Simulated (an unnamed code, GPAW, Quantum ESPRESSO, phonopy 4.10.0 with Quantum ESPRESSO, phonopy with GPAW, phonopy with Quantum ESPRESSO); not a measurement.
## BaBe3 (Pm-3m): frozen phonons in the unit cell: from forces to phonons, Quantum ESPRESSO LDA (own cell)

phonopy 4.10.0 with Quantum ESPRESSO 7.5; DFT LDA, plane waves, GBRV ultrasoft pseudopotentials.

The structure was built from a prototype and need not be the compound's stable phase.

It takes space group Pm-3m (No. 221, cubic). Conventional cell: a = 4.306 Å, b = 4.306 Å, c = 4.306 Å, α = 90.00°, β = 90.00°, γ = 90.00°. Nearest to Ba lie 12 Be at 3.04 Å. Be has 4 Ba at 3.04 Å and 8 Be at 3.04 Å nearest. Farther neighbours are not listed.

Worked out from the results:

| Quantity | Value |
| --- | --- |
| highest optical zone-centre mode (no LO-TO term) | 285.2 cm⁻¹ |
| lowest optical zone-centre mode | -341.6 cm⁻¹ |

No LO-TO term; unit eigenvectors of the mass-weighted matrix. The modes at Γ (shares of kinetic energy by element, %) (negative means imaginary):

```
mode  frequency (cm⁻¹)  symmetry  Ba %  Be %
   1            -341.6       T1u     1    99
   2            -341.6       T1u     1    99
   3            -341.6       T1u     1    99
   4               0.0       T1u    84    16
   5               0.0       T1u    84    16
   6               0.0       T1u    84    16
   7             248.0       T2u     0   100
   8             248.0       T2u     0   100
   9             248.0       T2u     0   100
  10             285.2       T1u    15    85
  11             285.2       T1u    15    85
  12             285.2       T1u    15    85
```

Displacements in mode 2 (-341.6 cm⁻¹), the largest set to 1:
```
Ba1  0.00 -0.03  0.02
Be2  0.00 -0.29  0.21
Be3  0.00  1.00  0.21
Be4  0.00 -0.29 -0.74
```

Displacements in mode 12 (285.2 cm⁻¹), the largest set to 1:
```
Ba1  0.03  0.00 -0.16
Be2 -0.08 -0.01  1.00
Be3 -0.17  0.00  1.00
Be4 -0.17 -0.01  0.50
```

The lowest optical mode at Γ is imaginary, 342i cm⁻¹.

Q: Write an input that reproduces this.

The system, level and task follow from the heading and the kind of results. Meshes, cutoffs and thresholds can't be read from the results; these are the ones that the run used.

phonons.py

```python
import numpy as np
import phonopy

ph = phonopy.load('phonopy_disp.yaml', produce_fc=False, is_nac=False)
f = np.load('forces.npy')
ph.forces = f - f.mean(axis=1, keepdims=True)
ph.produce_force_constants()
ph.symmetrize_force_constants()
ph.run_qpoints([[0, 0, 0]])
print('THz', np.round(ph.qpoints.frequencies[0], 3))
ph.set_irreps([0, 0, 0], degeneracy_tolerance=0.05)
ph.show_irreps()
```

Launch:

```
$ python phonons.py
```

Run time: 3.3 min on 4 threads of Intel Xeon at 2.50GHz (Skylake/Cascade Lake), shared host (Quantum ESPRESSO, forces on displaced supercells, LDA, BaBe3, 4 atoms, k-mesh 10×10×10, supercell 1×1×1).

[Host names and launcher messages were left out of these logs when they were recorded.]

[Logs are printed without paths, hosts, clocks, repeated set-up lines and the standing remarks that a program may print on its own settings, such as how far it seeks lower states.]

[Hosts, paths, dates, database ids (printed as entryN), source tags and the programs' standing remarks are cut or masked in the printed files.]
